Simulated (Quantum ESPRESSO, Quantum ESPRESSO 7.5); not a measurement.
# 2H-MoSSe, 1 layer, stepped through biaxial strain

Wanted: a table for 2H-MoSSe, 1 layer against biaxial strain, and what can be fitted to it.

Calculated with Quantum ESPRESSO 7.5; plane-wave DFT, PBE, GBRV ultrasoft pseudopotentials.

This is a report of a sequence of runs, with most program output left out.

### 1. Set-up

The cell holds 3 atoms: 1 Se, 1 Mo and 1 S. Cell: a = 3.250 Å, b = 3.250 Å, c = 18.393 Å, α = 90.0°, β = 90.0°, γ = 120.0°. It derives from MoSSe. Vacuum lies along c.

Set-up: Cell and atoms are first relaxed; each strained cell is then held and the atoms relax in it. A periodic run with 15 Å of vacuum in the starting cell and a dipole correction gives the vacuum levels, and bands follow along a path.

Members -2, -1, 0, 1 and 2 took the same steps and show in the table alone.

This sheet is a model structure: its symmetry is held, and its stability is not tested here.

### 2. Variable-cell relaxation of the reference

What the set-up leaves free in this member is relaxed.

Input file ref.relax.in:

```
&control
  prefix = 'ref.relax'
  outdir = './out'
  pseudo_dir = './pseudo'
  nstep = 80
  forc_conv_thr = 0.0004
  calculation = 'vc-relax'
  etot_conv_thr = 1e-06
/
&system
  ibrav = 0
  nat = 3
  ntyp = 3
  ecutwfc = 50
  ecutrho = 250
  occupations = 'smearing'
  smearing = 'fd'
  degauss = 0.004
/
&electrons
  conv_thr = 1e-09
  mixing_beta = 0.4
  electron_maxstep = 120
  mixing_mode = 'plain'
/
&ions
/
&cell
  cell_dofree = '2Dxy'
  press_conv_thr = 0.3
/
ATOMIC_SPECIES
  Se  78.9710  se_pbe_v1.uspp.F.UPF
  Mo  95.9500  mo_pbe_v1.uspp.F.UPF
  S   32.0600  s_pbe_v1.4.uspp.F.UPF
CELL_PARAMETERS angstrom
  3.25000000000000 0.00000000000000 0.00000000000000
  -1.62500000000000 2.81458256229943 0.00000000000000
  0.00000000000000 0.00000000000000 18.39307137824131
ATOMIC_POSITIONS crystal
  Se  0.333333333300 0.666666666700 0.407762240779
  Mo  0.000000000000 0.000000000000 0.506083256828
  S   0.333333333300 0.666666666700 0.592237759221
K_POINTS automatic
  12 12 1 0 0 0
```

Run with:

```console
$ OMP_NUM_THREADS=1 mpirun -n 4 pw.x -nk 4 -in ref.relax.in > ref.relax.out
```

Wall time 2.6 min (4 MPI ranks of Arm Neoverse V2, shared host); peak memory 0.62 GiB; 10 min of CPU time.

Step by step:

```csv
step,energy less that of the first step (eV),largest force (eV/Å),volume (Å³)
1,0.0000,1.4291,168.25
2,-0.0604,0.9356,167.51
3,-0.0984,0.3692,166.82
4,-0.1058,0.0514,166.57
5,-0.1063,0.0192,166.79
6,-0.1068,0.0165,167.02
7,-0.1074,0.0183,167.38
8,-0.1078,0.0146,167.91
9,-0.1079,0.0055,168.20
10,-0.1079,0.0021,168.21
11,-0.1079,0.0020,168.21
```

```csv
cell as run,before,after,change
a (Å),3.250,3.250,-0.0 %
b (Å),3.250,3.250,-0.0 %
```

The atoms that moved most (Å, along periodic axes as changes of fractional coordinates times the final cell, across vacuum about the mean position):

```csv
atom,dx,dy,dz,length
Se1,0.000,0.000,0.088,0.088
S3,0.000,0.000,-0.073,0.073
Mo2,0.000,0.000,-0.016,0.016
```

The relaxed structure:

```
Se Mo S
1.0
     3.24958    0.00000    0.00000
    -1.62479    2.81422    0.00000
     0.00000    0.00000   18.39307
Se Mo S
1 1 1
Direct
  0.33333 0.66667 0.41257
  0.00000 0.00000 0.50523
  0.33333 0.66667 0.58828
```

 The last row is no step: it is a fresh SCF in the final cell with a new plane-wave basis, +0 meV from the row before.

This step gave:

* free energy: -2819.2654 eV
* Fermi energy: 0.5525 eV

### 3. Relaxing the ions, -4 %

Input file m0.relax.in:

```
&control
  prefix = 'm0.relax'
  outdir = './out'
  pseudo_dir = './pseudo'
  nstep = 40
  forc_conv_thr = 0.0003
  calculation = 'relax'
  tstress = .true.
/
&system
  ibrav = 0
  nat = 3
  ntyp = 3
  ecutwfc = 50
  ecutrho = 250
  occupations = 'smearing'
  smearing = 'fd'
  degauss = 0.002
/
&electrons
  conv_thr = 1e-09
  mixing_beta = 0.4
  electron_maxstep = 120
  mixing_mode = 'plain'
/
&ions
/
ATOMIC_SPECIES
  Se  78.9710  se_pbe_v1.uspp.F.UPF
  Mo  95.9500  mo_pbe_v1.uspp.F.UPF
  S   32.0600  s_pbe_v1.4.uspp.F.UPF
CELL_PARAMETERS angstrom
  3.11960051616000 0.00000000000000 0.00000000000000
  -1.55980025760000 2.70165329664000 0.00000000000000
  0.00000000000000 0.00000000000000 18.39307137800000
ATOMIC_POSITIONS crystal
  Se  0.333333333300 0.666666666700 0.412568617400
  Mo  0.000000000000 0.000000000000 0.505232674400
  S   0.333333333300 0.666666666700 0.588281965000
K_POINTS automatic
  12 12 1 0 0 0
```

Run with:

```console
$ OMP_NUM_THREADS=1 mpirun -n 4 pw.x -nk 4 -in m0.relax.in > m0.relax.out
```

Elapsed: 68 s, on 4 MPI ranks; peak memory 0.57 GiB; 4.5 min of CPU time.

Step by step:

| step | energy less that of the first step (eV) | largest force (eV/Å) |
| --- | --- | --- |
| 1 | 0.0000 | 0.8890 |
| 2 | -0.0257 | 0.5424 |
| 3 | -0.0393 | 0.1727 |
| 4 | -0.0409 | 0.0078 |
| 5 | -0.0409 | 0.0002 |

The atoms that moved most (Å):

| atom | dx | dy | dz | length |
| --- | --- | --- | --- | --- |
| Se1 | 0.000 | 0.000 | -0.048 | 0.048 |
| S3 | 0.000 | 0.000 | 0.047 | 0.047 |

The relaxed structure:

```xyz
3
Lattice="3.1196 0.0000 0.0000 -1.5598 2.7017 0.0000 0.0000 0.0000 18.3931" Properties=species:S:1:pos:R:3
Se    0.0000    1.8011    7.5405
Mo    0.0000    0.0000    9.2942
S     0.0000    1.8011   10.8668
```

The relaxation lowers the energy by 14 meV an atom.

This step gave:

| Quantity | Value |
| --- | --- |
| free energy | -2819.1172 eV |
| Fermi energy | 1.008 eV |

### 4. Self-consistent run, -4 %

The self-consistent run of this member.

Input file m0.scf.in:

```
&control
  prefix = 'm0.scf'
  outdir = './out'
  pseudo_dir = './pseudo'
  calculation = 'scf'
  tprnfor = .true.
  tefield = .true.
  dipfield = .true.
/
&system
  ibrav = 0
  nat = 3
  ntyp = 3
  ecutwfc = 40
  ecutrho = 200
  occupations = 'smearing'
  smearing = 'fd'
  degauss = 0.002
  edir = 3
  emaxpos = 0.97
  eopreg = 0.04
  eamp = 0.0
  nbnd = 17
/
&electrons
  conv_thr = 1e-09
  mixing_beta = 0.4
  electron_maxstep = 120
  mixing_mode = 'plain'
/
ATOMIC_SPECIES
  Se  78.9710  se_pbe_v1.uspp.F.UPF
  Mo  95.9500  mo_pbe_v1.uspp.F.UPF
  S   32.0600  s_pbe_v1.4.uspp.F.UPF
CELL_PARAMETERS angstrom
  3.11960051616000 0.00000000000000 0.00000000000000
  -1.55980025760000 2.70165329664000 0.00000000000000
  0.00000000000000 0.00000000000000 18.39307137800000
ATOMIC_POSITIONS crystal
  Se  0.333333333300 0.666666666700 0.409962201000
  Mo  0.000000000000 0.000000000000 0.505309609000
  S   0.333333333300 0.666666666700 0.590811446800
K_POINTS automatic
  12 12 1 0 0 0
```

Run with:

```console
$ OMP_NUM_THREADS=1 mpirun -n 4 pw.x -nk 4 -in m0.scf.in > m0.scf.out
```

It took 29 s on 4 MPI ranks; peak memory 0.5 GiB.

This step gave:

- free energy: -2819.1022 eV
- Fermi energy: 1.013 eV
- dipole along the normal: -0.03685 e·Å
- valence top, on the run's zero: 0.3180 eV
- conduction bottom, on the run's zero: 1.847 eV
- gap by band count: 1.529 eV

### 5. Potential by pp.x, -4 %

plot_num = 11 writes the bare and Hartree potential, from which vacuum levels or, in a crystal, the mean potential are read.

Input file m0.pot.in:

```
&inputpp
  prefix = 'm0.scf'
  outdir = './out'
  filplot = 'm0.pot.dat'
  plot_num = 11
/
```

Run with:

```console
$ OMP_NUM_THREADS=1 mpirun -n 4 pp.x -in m0.pot.in > m0.pot.out
```

Wall time 1 s (4 MPI ranks); peak memory 0.09 GiB; 3.6 s of CPU time.

Numbers from this step:

```
slope of the potential above                                          : 7.24e-5 eV/Å
upper vacuum line continued to the top atoms, over the valence top    : 5.880 eV
slope of the potential below                                          : -4.51e-5 eV/Å
lower vacuum line continued to the bottom atoms, over the valence top : 5.090 eV
vacuum level at the upper face over the valence top of the mesh       : 5.881 eV
vacuum level at the lower face over the valence top of the mesh       : 5.090 eV
```

Electrostatic potential energy of an electron, with the sawtooth; zero at the highest filled level of the SCF mesh. The potential energy, planar mean by z:

```csv
z (Å),"potential energy, planar mean (eV)"
0.0,5.29
0.5,5.09
1.0,5.09
1.5,5.09
2.0,5.09
2.5,5.09
3.0,5.09
3.5,5.09
4.0,5.09
4.5,5.08
5.0,5.06
5.5,4.96
6.0,4.50
6.5,2.39
7.0,-6.65
7.5,-18.3
8.0,-10.5
8.5,-5.65
9.0,-21.9
9.5,-24.8
10.0,-7.64
10.5,-9.99
11.0,-12.8
11.5,-1.20
12.0,4.37
12.5,5.57
13.0,5.81
13.5,5.87
14.0,5.88
14.5,5.88
15.0,5.88
15.5,5.88
16.0,5.88
16.5,5.88
17.0,5.88
17.5,5.88
18.0,5.71
```

### 6. Bands along a path, -4 %

Bands along a path place the edges.

m0.bands.in is the input of step 4 with these lines changed:

```diff
@@ -1,7 +1,6 @@
 &control
-  prefix = 'm0.scf'
+  prefix = 'm0.bands'
   outdir = './out'
   pseudo_dir = './pseudo'
-  calculation = 'scf'
-  tprnfor = .true.
+  calculation = 'bands'
   tefield = .true.
@@ -22,6 +21,6 @@
   eamp = 0.0
-  nbnd = 17
+  nbnd = 19
 /
 &electrons
-  conv_thr = 1e-09
+  conv_thr = 1e-07
   mixing_beta = 0.4
@@ -42,3 +41,7 @@
   S   0.333333333300 0.666666666700 0.590811446800
-K_POINTS automatic
-  12 12 1 0 0 0
+K_POINTS crystal_b
+4
+  0.0000000000 0.0000000000 0.0000000000 12
+  0.5000000000 0.0000000000 0.0000000000 12
+  0.3333333333 0.3333333333 0.0000000000 12
+  0.0000000000 0.0000000000 0.0000000000 1
```

Run with:

```console
$ cp -r out/m0.scf.save out/m0.bands.save
$ cp out/m0.scf.xml out/m0.bands.xml
$ OMP_NUM_THREADS=1 mpirun -n 4 pw.x -nk 4 -in m0.bands.in > m0.bands.out
```

The job ended after 16 s (4 MPI ranks; peak memory 0.28 GiB; 65 s of CPU time).

Band numbers count within the set of bands kept for display. Electronic bands along the path, in eV, zero at the highest filled level of the SCF mesh; v1 is the highest filled band, c1 the lowest empty one:

```csv
point,v4,v3,v2,v1,c1,c2,c3,c4
Γ,-2.21,-0.87,-0.87,-0.49,3.09,3.09,3.46,3.46
halfway,-2.19,-1.65,-1.07,-0.89,1.77,2.53,2.99,4.02
M,-2.86,-2.25,-0.74,-0.40,2.54,2.73,3.79,4.33
halfway,-3.21,-2.32,-2.19,-0.20,2.32,3.05,3.30,4.42
K,-3.47,-3.20,-2.42,0.00,2.04,2.57,3.50,5.09
halfway,-3.18,-1.69,-1.25,-0.59,1.53,2.53,2.76,4.21
Γ,-2.21,-0.87,-0.87,-0.49,3.09,3.09,3.46,3.46
```

Along this path the valence top lies at K and the conduction bottom between K and Γ.

### 7. Relaxing the ions, -3 %

Input file m1.relax.in:

```
&control
  prefix = 'm1.relax'
  outdir = './out'
  pseudo_dir = './pseudo'
  nstep = 40
  forc_conv_thr = 0.0003
  calculation = 'relax'
  tstress = .true.
/
&system
  ibrav = 0
  nat = 3
  ntyp = 3
  ecutwfc = 50
  ecutrho = 250
  occupations = 'smearing'
  smearing = 'fd'
  degauss = 0.002
/
&electrons
  conv_thr = 1e-09
  mixing_beta = 0.4
  electron_maxstep = 120
  mixing_mode = 'plain'
/
&ions
/
ATOMIC_SPECIES
  Se  78.9710  se_pbe_v1.uspp.F.UPF
  Mo  95.9500  mo_pbe_v1.uspp.F.UPF
  S   32.0600  s_pbe_v1.4.uspp.F.UPF
CELL_PARAMETERS angstrom
  3.15209635487000 0.00000000000000 0.00000000000000
  -1.57604817695000 2.72979551848000 0.00000000000000
  0.00000000000000 0.00000000000000 18.39307137800000
ATOMIC_POSITIONS crystal
  Se  0.333333333300 0.666666666700 0.412568617400
  Mo  0.000000000000 0.000000000000 0.505232674400
  S   0.333333333300 0.666666666700 0.588281965000
K_POINTS automatic
  12 12 1 0 0 0
```

Run with:

```console
$ OMP_NUM_THREADS=1 mpirun -n 4 pw.x -nk 4 -in m1.relax.in > m1.relax.out
```

The job ended after 57 s (4 MPI ranks; peak memory 0.58 GiB).

Relaxation path:

```
step  energy less that of the first step (eV)  largest force (eV/Å)
   1                                   0.0000                0.6424
   2                                  -0.0135                0.3993
   3                                  -0.0209                0.1370
   4                                  -0.0219                0.0047
```

The atoms that moved most (Å):

```
atom     dx     dy      dz  length
 Se1  0.000  0.000  -0.035   0.035
  S3  0.000  0.000   0.034   0.034
```

The relaxed structure:

```xyz
3
Lattice="3.1521 0.0000 0.0000 -1.5760 2.7298 0.0000 0.0000 0.0000 18.3931" Properties=species:S:1:pos:R:3
Se    0.0000    1.8199    7.5533
Mo    0.0000    0.0000    9.2937
S     0.0000    1.8199   10.8545
```

The relaxation lowers the energy by 7 meV an atom.

This step gave:

* free energy: -2819.1837 eV
* Fermi energy: 0.7456 eV

### 8. SCF with pw.x, -3 %

Input file m1.scf.in:

```
&control
  prefix = 'm1.scf'
  outdir = './out'
  pseudo_dir = './pseudo'
  calculation = 'scf'
  tprnfor = .true.
  tefield = .true.
  dipfield = .true.
/
&system
  ibrav = 0
  nat = 3
  ntyp = 3
  ecutwfc = 40
  ecutrho = 200
  occupations = 'smearing'
  smearing = 'fd'
  degauss = 0.002
  edir = 3
  emaxpos = 0.97
  eopreg = 0.04
  eamp = 0.0
  nbnd = 17
/
&electrons
  conv_thr = 1e-09
  mixing_beta = 0.4
  electron_maxstep = 120
  mixing_mode = 'plain'
/
ATOMIC_SPECIES
  Se  78.9710  se_pbe_v1.uspp.F.UPF
  Mo  95.9500  mo_pbe_v1.uspp.F.UPF
  S   32.0600  s_pbe_v1.4.uspp.F.UPF
CELL_PARAMETERS angstrom
  3.15209635487000 0.00000000000000 0.00000000000000
  -1.57604817695000 2.72979551848000 0.00000000000000
  0.00000000000000 0.00000000000000 18.39307137800000
ATOMIC_POSITIONS crystal
  Se  0.333333333300 0.666666666700 0.410658369100
  Mo  0.000000000000 0.000000000000 0.505283375500
  S   0.333333333300 0.666666666700 0.590141512200
K_POINTS automatic
  12 12 1 0 0 0
```

Run with:

```console
$ OMP_NUM_THREADS=1 mpirun -n 4 pw.x -nk 4 -in m1.scf.in > m1.scf.out
```

Elapsed: 31 s, on 4 MPI ranks; peak memory 0.45 GiB.

Numbers from this step:

- free energy: -2819.1688 eV
- Fermi energy: 0.7509 eV
- dipole along the normal: -0.03723 e·Å
- valence top, on the run's zero: 0.1739 eV
- conduction bottom, on the run's zero: 1.760 eV
- gap by band count: 1.587 eV

### 9. Relaxation with pw.x, 3 %

Input file m7.relax.in:

```
&control
  prefix = 'm7.relax'
  outdir = './out'
  pseudo_dir = './pseudo'
  nstep = 40
  forc_conv_thr = 0.0003
  calculation = 'relax'
  tstress = .true.
/
&system
  ibrav = 0
  nat = 3
  ntyp = 3
  ecutwfc = 50
  ecutrho = 250
  occupations = 'smearing'
  smearing = 'fd'
  degauss = 0.002
/
&electrons
  conv_thr = 1e-09
  mixing_beta = 0.4
  electron_maxstep = 120
  mixing_mode = 'plain'
/
&ions
/
ATOMIC_SPECIES
  Se  78.9710  se_pbe_v1.uspp.F.UPF
  Mo  95.9500  mo_pbe_v1.uspp.F.UPF
  S   32.0600  s_pbe_v1.4.uspp.F.UPF
CELL_PARAMETERS angstrom
  3.34707138713000 0.00000000000000 0.00000000000000
  -1.67353569305000 2.89864884952000 0.00000000000000
  0.00000000000000 0.00000000000000 18.39307137800000
ATOMIC_POSITIONS crystal
  Se  0.333333333300 0.666666666700 0.412568617400
  Mo  0.000000000000 0.000000000000 0.505232674400
  S   0.333333333300 0.666666666700 0.588281965000
K_POINTS automatic
  12 12 1 0 0 0
```

Run with:

```console
$ OMP_NUM_THREADS=1 mpirun -n 4 pw.x -nk 4 -in m7.relax.in > m7.relax.out
```

Wall time 71 s (4 MPI ranks); peak memory 0.63 GiB; 4.8 min of CPU time.

The steps of the relaxation:

```
step  energy less that of the first step (eV)  largest force (eV/Å)
   1                                   0.0000                0.5122
   2                                  -0.0090                0.3509
   3                                  -0.0148                0.1654
   4                                  -0.0164                0.0049
   5                                  -0.0164                0.0001
```

The atoms that moved most (Å):

| atom | dx | dy | dz | length |
| --- | --- | --- | --- | --- |
| Se1 | 0.000 | 0.000 | 0.032 | 0.032 |
| S3 | 0.000 | 0.000 | -0.031 | 0.031 |

Final coordinates:

```
CELL_PARAMETERS angstrom
3.34707 0.00000 0.00000
-1.67354 2.89865 0.00000
0.00000 0.00000 18.39307
ATOMIC_POSITIONS crystal
Se 0.33333 0.66667 0.41431
Mo 0.00000 0.00000 0.50519
S 0.33333 0.66667 0.58658
```

The relaxation lowers the energy by 5 meV an atom.

This step gave:

* free energy: -2819.1941 eV
* Fermi energy: 0.1214 eV

[end of part 1 of 2]

[Logs are printed without paths, hosts, clocks, repeated set-up lines and the standing remarks that a program may print on its own settings, such as how far it seeks lower states.]

[Hosts, paths, dates, database ids (printed as entryN), source tags and the programs' standing remarks are cut or masked in the printed files.]

[Maps of the electrostatic potential energy from the unnamed code leave out the sawtooth potential of an applied field or a dipole correction, so their vacuum need not be flat; planar profiles and work functions include it.]
